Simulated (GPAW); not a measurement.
Records of electronic-structure calculations.

```cif
data_sbtei
_symmetry_space_group_name_H-M 'P 1'
_symmetry_Int_Tables_number 1
_cell_length_a 4.3157
_cell_length_b 4.3157
_cell_length_c 17.7052
_cell_angle_alpha 90.000
_cell_angle_beta 90.000
_cell_angle_gamma 120.000
_cell_volume 285.59
loop_
_atom_site_label
_atom_site_type_symbol
_atom_site_fract_x
_atom_site_fract_y
_atom_site_fract_z
_atom_site_occupancy
I1 I 0.66667 0.33333 0.39536 1
Sb2 Sb 0.00000 0.00000 0.51017 1
Te3 Te 0.33333 0.66667 0.60464 1
_calc_subject '1T-SbTeI monolayer: work function by functional and basis'
_calc_method 'GPAW, PAW setups; slab in vacuum (and 2 further levels or steps)'
_calc_program 'GPAW 26.7.0'
_calc_settings_of_one_run 'mode pw, cutoff 400 eV, PBE, k mesh (9, 9), fermi-dirac smearing, smearing width 0.05 eV, nbands 160, dipole on, probe 4.8 Å, vac 7 Å'
_calc_cost '9 runs, 11 min in all on 1 thread of Intel Xeon at 2.60GHz (Ice Lake), shared host (the runs of this entry)'
_calc_notes 'The levels nearest the Fermi level on the mesh lie 1.18 eV apart, so the slab is gapped there: the smearing puts the Fermi level inside the gap, and from either face the ionisation energy is the work function plus 0.64 eV. Both are Kohn-Sham levels on the mesh, and semilocal gaps are too small, so the affinity tends to come out too large and the ionisation energy too small. Work functions of a gapped slab move with the place of the Fermi level in the gap; over the runs without a planted fault the highest filled level on the mesh lies 5.08 (lcao) to 5.59 eV (vdW-DF2) under the upper vacuum level. The relaxation of atoms and cell ran in a fully periodic cell without the dipole layer, so the atoms of this polar layer felt a small spurious field. The layer’s cell and atoms come from the relaxation; spin-orbit coupling and temperature are left out.'
_calc_work_function_upper_and_lower_face_fermi_level_placed_in_the_gap_by_the_smearing '4.599 and 5.052 eV'
_calc_ionisation_energy_from_the_upper_face_highest_filled_level_on_the_mesh '5.24 eV'
_calc_electron_affinity_from_the_upper_face_lowest_empty_kohn_sham_level_on_the_mesh '4.06 eV'
_calc_dipole_along_the_normal '0.0403 e Å'
```

[Logs are printed without paths, hosts, clocks, repeated set-up lines and the standing remarks that a program may print on its own settings, such as how far it seeks lower states.]

[Hosts, paths, dates, database ids (printed as entryN), source tags and the programs' standing remarks are cut or masked in the printed files.]
